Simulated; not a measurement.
# Al(111) slab, 5 layers: phonon inputs changed, part 2 of 2

Aim: a phonon run on Al(111) slab, 5 layers at the usual settings, then tests of other inputs against it.

DFT LDA, scalar-relativistic, plane waves, PAW; PAW set soft_1.

So far, highest frequency on the path or at a solved wavevector (cm⁻¹): step 3 (the dispersion) 346.

**5. Test: a typed displacement of 0.01 Å**

The change under test: a typed displacement of 0.01 Å. A short step drowns in force noise and a long one picks up anharmonic terms. Against the base run the input also has finite displacements, to which this key belongs, in place of linear response, in the unit cell.

This step: DFT LDA, scalar-relativistic, plane waves, PAW; PAW set soft_1.

File input.yaml:

```yaml
crystal:
  lattice:
    - [2.7621451829, 2.7912e-06, 0.0]
    - [-1.3810750087, 2.3920865017, 0.0]
    - [0.0, 0.0, 42.460003127]
  atoms:
    - { symbol: Al, position: [0.0, 0.0, 0.1516320482] }
    - { symbol: Al, position: [0.3333333333, 0.6666666667, 0.2075555324] }
    - { symbol: Al, position: [0.6666666667, 0.3333333333, 0.262953113] }
    - { symbol: Al, position: [0.0, 0.0, 0.3183506936] }
    - { symbol: Al, position: [0.3333333333, 0.6666666667, 0.3742741778] }
  periodic: [true, true, false]
kpoints:
  mp_grid: { grid: [18, 18, 1] }
hamiltonian:
  xc: lda
  pseudopotentials: { kind: paw, paw: { folder: soft_1 }, xc_functional: pbe }
scf:
  occupations: { method: methfessel_paxton, width: 0.2 }
output:
  eigenvalues: true
phonons:
  method: fd
  supercell: [1, 1, 1]
  amplitude: 0.01
```

On the command line:

```bash
> dft run input.yaml --threads 4 --pin off --max-ram 16384MiB --backend cpu --events-out ev --progress --plain --runs-dir out
```

Numbers of over 12 decimals in the logs are rounded to 6 here.

Output:

```text
[...]
Crystal: 5 atoms, lattice volume = 280.546 Å³
Basis set: ecut = 420 eV, 5463 PW (Γ)
Bands: 13, of which v1, the nominal top of the filled ones, is band 8 counted from 1 (7 counted from 0)
Symmetry: 12 space group operations
k-points: 37 of 324
[...]
SCF iter   1: F=—  HF=-2564.443167 eV  |F-HF|=—  |Δ(HF+E_count)|=         —  Δρ=1.49e-2  dr2=7.04e0  ethr=3.10e-3  ⟨swp⟩=12.2  Hψ=5507  notcnv=0
[...]
SCF iter   8: F=-2563.564617 eV  HF=-2563.564617 eV  |F-HF|=8.16e-10  |Δ(HF+E_count)|=   4.40e-8  S|Δr|=    0.00e0  Δρ=3.01e-7  dr2=6.90e-10  ethr=6.67e-12  ⟨swp⟩=16.0  Hψ=5157  notcnv=0
SCF 1 converged in 8 iterations: F = -2563.564617 eV  dr2 = 6.90e-10
[...]
Symmetry: 6 space group operations
k-points: 37 of 324 (time reversal used)
[...]
iter 1 solved again at ethr=8.62e-6 eV; its pass at ethr=3.10e-3 eV (dr2=1.29e-3 eV) is discarded
[...]
SCF iter   7: F=-2563.564385 eV  HF=-2563.564385 eV  |F-HF|=2.27e-12  |Δ(HF+E_count)|=  1.36e-10  S|Δr|=    0.00e0  Δρ=2.77e-8  dr2=2.29e-12  ethr=1.00e-12  ⟨swp⟩=6.6  Hψ=2136  notcnv=0
SCF 2 converged in 7 iterations: F = -2563.564385 eV  dr2 = 2.29e-12
[...]
SCF iter   4: F=-2563.564387 eV  HF=-2563.564387 eV  |F-HF|=9.09e-12  |Δ(HF+E_count)|=  1.87e-10  S|Δr|=    0.00e0  Δρ=7.23e-8  dr2=6.77e-11  ethr=1.00e-12  ⟨swp⟩=7.4  Hψ=2366  notcnv=0
SCF 3 converged in 4 iterations: F = -2563.564387 eV  dr2 = 6.77e-11
Symmetry: 2 space group operations
k-points: 91 of 324 (time reversal used)
[...]
SCF iter   5: F=-2563.564562 eV  HF=-2563.564562 eV  |F-HF|=2.14e-11  |Δ(HF+E_count)|=  5.10e-10  S|Δr|=    0.00e0  Δρ=2.86e-8  dr2=2.83e-12  ethr=1.00e-12  ⟨swp⟩=6.5  Hψ=5200  notcnv=0
SCF 4 converged in 5 iterations: F = -2563.564562 eV  dr2 = 2.83e-12
[...]
SCF iter   7: F=-2563.564558 eV  HF=-2563.564558 eV  |F-HF|=8.64e-12  |Δ(HF+E_count)|=  2.48e-10  S|Δr|=    0.00e0  Δρ=2.62e-8  dr2=4.96e-12  ethr=1.00e-12  ⟨swp⟩=6.2  Hψ=5015  notcnv=0
SCF 5 converged in 7 iterations: F = -2563.564558 eV  dr2 = 4.96e-12
[...]
SCF iter   4: F=-2563.564562 eV  HF=-2563.564562 eV  |F-HF|=1.77e-11  |Δ(HF+E_count)|=  2.15e-10  S|Δr|=    0.00e0  Δρ=4.68e-8  dr2=2.10e-11  ethr=1.00e-12  ⟨swp⟩=7.1  Hψ=5585  notcnv=0
SCF 6 converged in 4 iterations: F = -2563.564562 eV  dr2 = 2.10e-11
[...]
SCF iter   7: F=-2563.564504 eV  HF=-2563.564504 eV  |F-HF|=2.05e-11  |Δ(HF+E_count)|=  3.16e-10  S|Δr|=    0.00e0  Δρ=2.97e-8  dr2=1.37e-11  ethr=1.00e-12  ⟨swp⟩=6.3  Hψ=5081  notcnv=0
SCF 7 converged in 7 iterations: F = -2563.564504 eV  dr2 = 1.37e-11
[...]
SCF iter   4: F=-2563.564505 eV  HF=-2563.564505 eV  |F-HF|=3.64e-12  |Δ(HF+E_count)|=  7.32e-11  S|Δr|=    0.00e0  Δρ=3.51e-8  dr2=1.22e-11  ethr=1.00e-12  ⟨swp⟩=6.5  Hψ=5208  notcnv=0
SCF 8 converged in 4 iterations: F = -2563.564505 eV  dr2 = 1.22e-11
SCF converged after 8 iterations
[...]
Free energy (F): -2563.564617 eV
[...]
Internal energy: -2563.564551 eV  (E = F + TS)
E sigma→0 (E₀):  -2563.564601 eV
Entropy (-TS):   -0.000066 eV (-0.013 meV/atom)
Fermi energy:    -4.234267 eV
[...]
--- Band table (eV; the first three rows and the last of 37) ---
  k-point 0: bands = [... 4 lower, -10.3589, -8.1963, -5.8587, -3.5039, -1.5020 (-1.5021°), -0.3687 (-0.3793°), 0.2199, 0.6845, ... 1 higher]
  k-point 1: bands = [... 4 lower, -10.2808, -8.1220, -5.7845, -3.4304, -1.4275 (-1.4276°), -0.2909 (-0.3013°), 0.2983, 0.7631, ... 1 higher]
  k-point 2: bands = [... 4 lower, -10.0470, -7.8989, -5.5622, -3.2116, -1.2066 (-1.2067°), -0.0590 (-0.0688°), 0.5319, 0.9973, ... 1 higher]
  k-point 36: bands = [... 4 lower, -6.4515, -6.4515, -5.7080, -5.7080, -5.2182, -4.5398, -3.3199, -3.3199, ... 1 higher]
  ° read free of the cell's end (the report's vacuum.weakly_bound_levels)
--- Phonons: 7 displaced members + reference (amplitude 0.01 Å, Σ member SCF iterations 38) ---
  symmetry images taken by loose's conditions (phonons.symmetry_images: auto; settled by the asymmetry read); asymmetry of the core-correction force 4.6e-7 eV/Å at the most on a site, 1.3e-6 eV/Å summed over every site of the supercell
  ASR residual: 5.257e-3 → 0.000e0 eV/Å²; symmetrization residual: 1.579e-4 eV/Å²
  largest component of a force at the reference: 9.7e-6 eV/Å
  ASR residual per site (eV/Å²): 5.26e-3 3.88e-3 1.53e-3 3.88e-3 5.26e-3
[...]
zero-point energy: 0.110283 eV/cell   skipped modes (ω ≤ 0): 3   left out of the sums: 2.96e-4 of the cell's modes: C_V's classical limit lies that fraction below 3 k_B per atom; for a crystal, a wire or a layer, F and S can be off by more, and a phonons.interpolated_qmesh denser along its periods is the remedy for the sampling
```

It took 39 s on 4 threads of Arm Neoverse V1, shared host; peak memory 0.7 GiB; 2.5 min of CPU time.

Numbers from this step:

| Item | Value |
| --- | --- |
| sum-rule residual before enforcement | 0.005257 eV/Å² |
| lowest optical zone-centre mode | 42.3 cm⁻¹ |

Patterns of degenerate modes are one choice out of their space. Modes at Γ:

```tsv
mode	frequency (cm⁻¹)	symmetry
1	0.0	acoustic
2	0.0	acoustic
3	0.0	acoustic
4	42.3	Eg
5	42.3	Eg
6	81.9	Eu
7	81.9	Eu
8	96.1	A1g
9	111.7	Eg
10	111.7	Eg
11	130.6	Eu
12	130.6	Eu
13	172.7	A2u
14	258.1	A1g
15	302.7	A2u
```

With finite displacements and a typed displacement of 0.01 Å in place of linear response, the modes at Γ move by less than 0.1 cm⁻¹.

**6. Results**

```json
{"highest optical mode at the zone centre (no LO-TO term), base": "303 cm⁻¹", "lowest optical zone-centre mode, base": "42.3 cm⁻¹", "highest optical mode at the zone centre (no LO-TO term), a typed displacement of 0.01 Å": "303 cm⁻¹", "lowest optical zone-centre mode, a typed displacement of 0.01 Å": "42.3 cm⁻¹"}
```

In words: With Raman on, field off the run was refused at the start: Raman tensors without the field response. With finite displacements and a typed displacement of 0.01 Å in place of linear response, the modes at Γ move by less than 0.1 cm⁻¹. With no gap, or one that is small against the smearing, the frequencies hang on the k mesh and the smearing, most of all near Kohn anomalies. In a sheet or slab the interpolated bending branch near Γ is rough, since the rotational sum rule isn't imposed. The PAW files were made for PBE and serve the other functionals too. The starting cell was built on a prototype and not taken from a measurement. These are harmonic frequencies at zero temperature: anharmonic shifts, linewidths and thermal expansion are left out.

[Logs are printed without paths, hosts, clocks, repeated set-up lines and the standing remarks that a program may print on its own settings, such as how far it seeks lower states.]

[Hosts, paths, dates, database ids (printed as entryN), source tags and the programs' standing remarks are cut or masked in the printed files.]
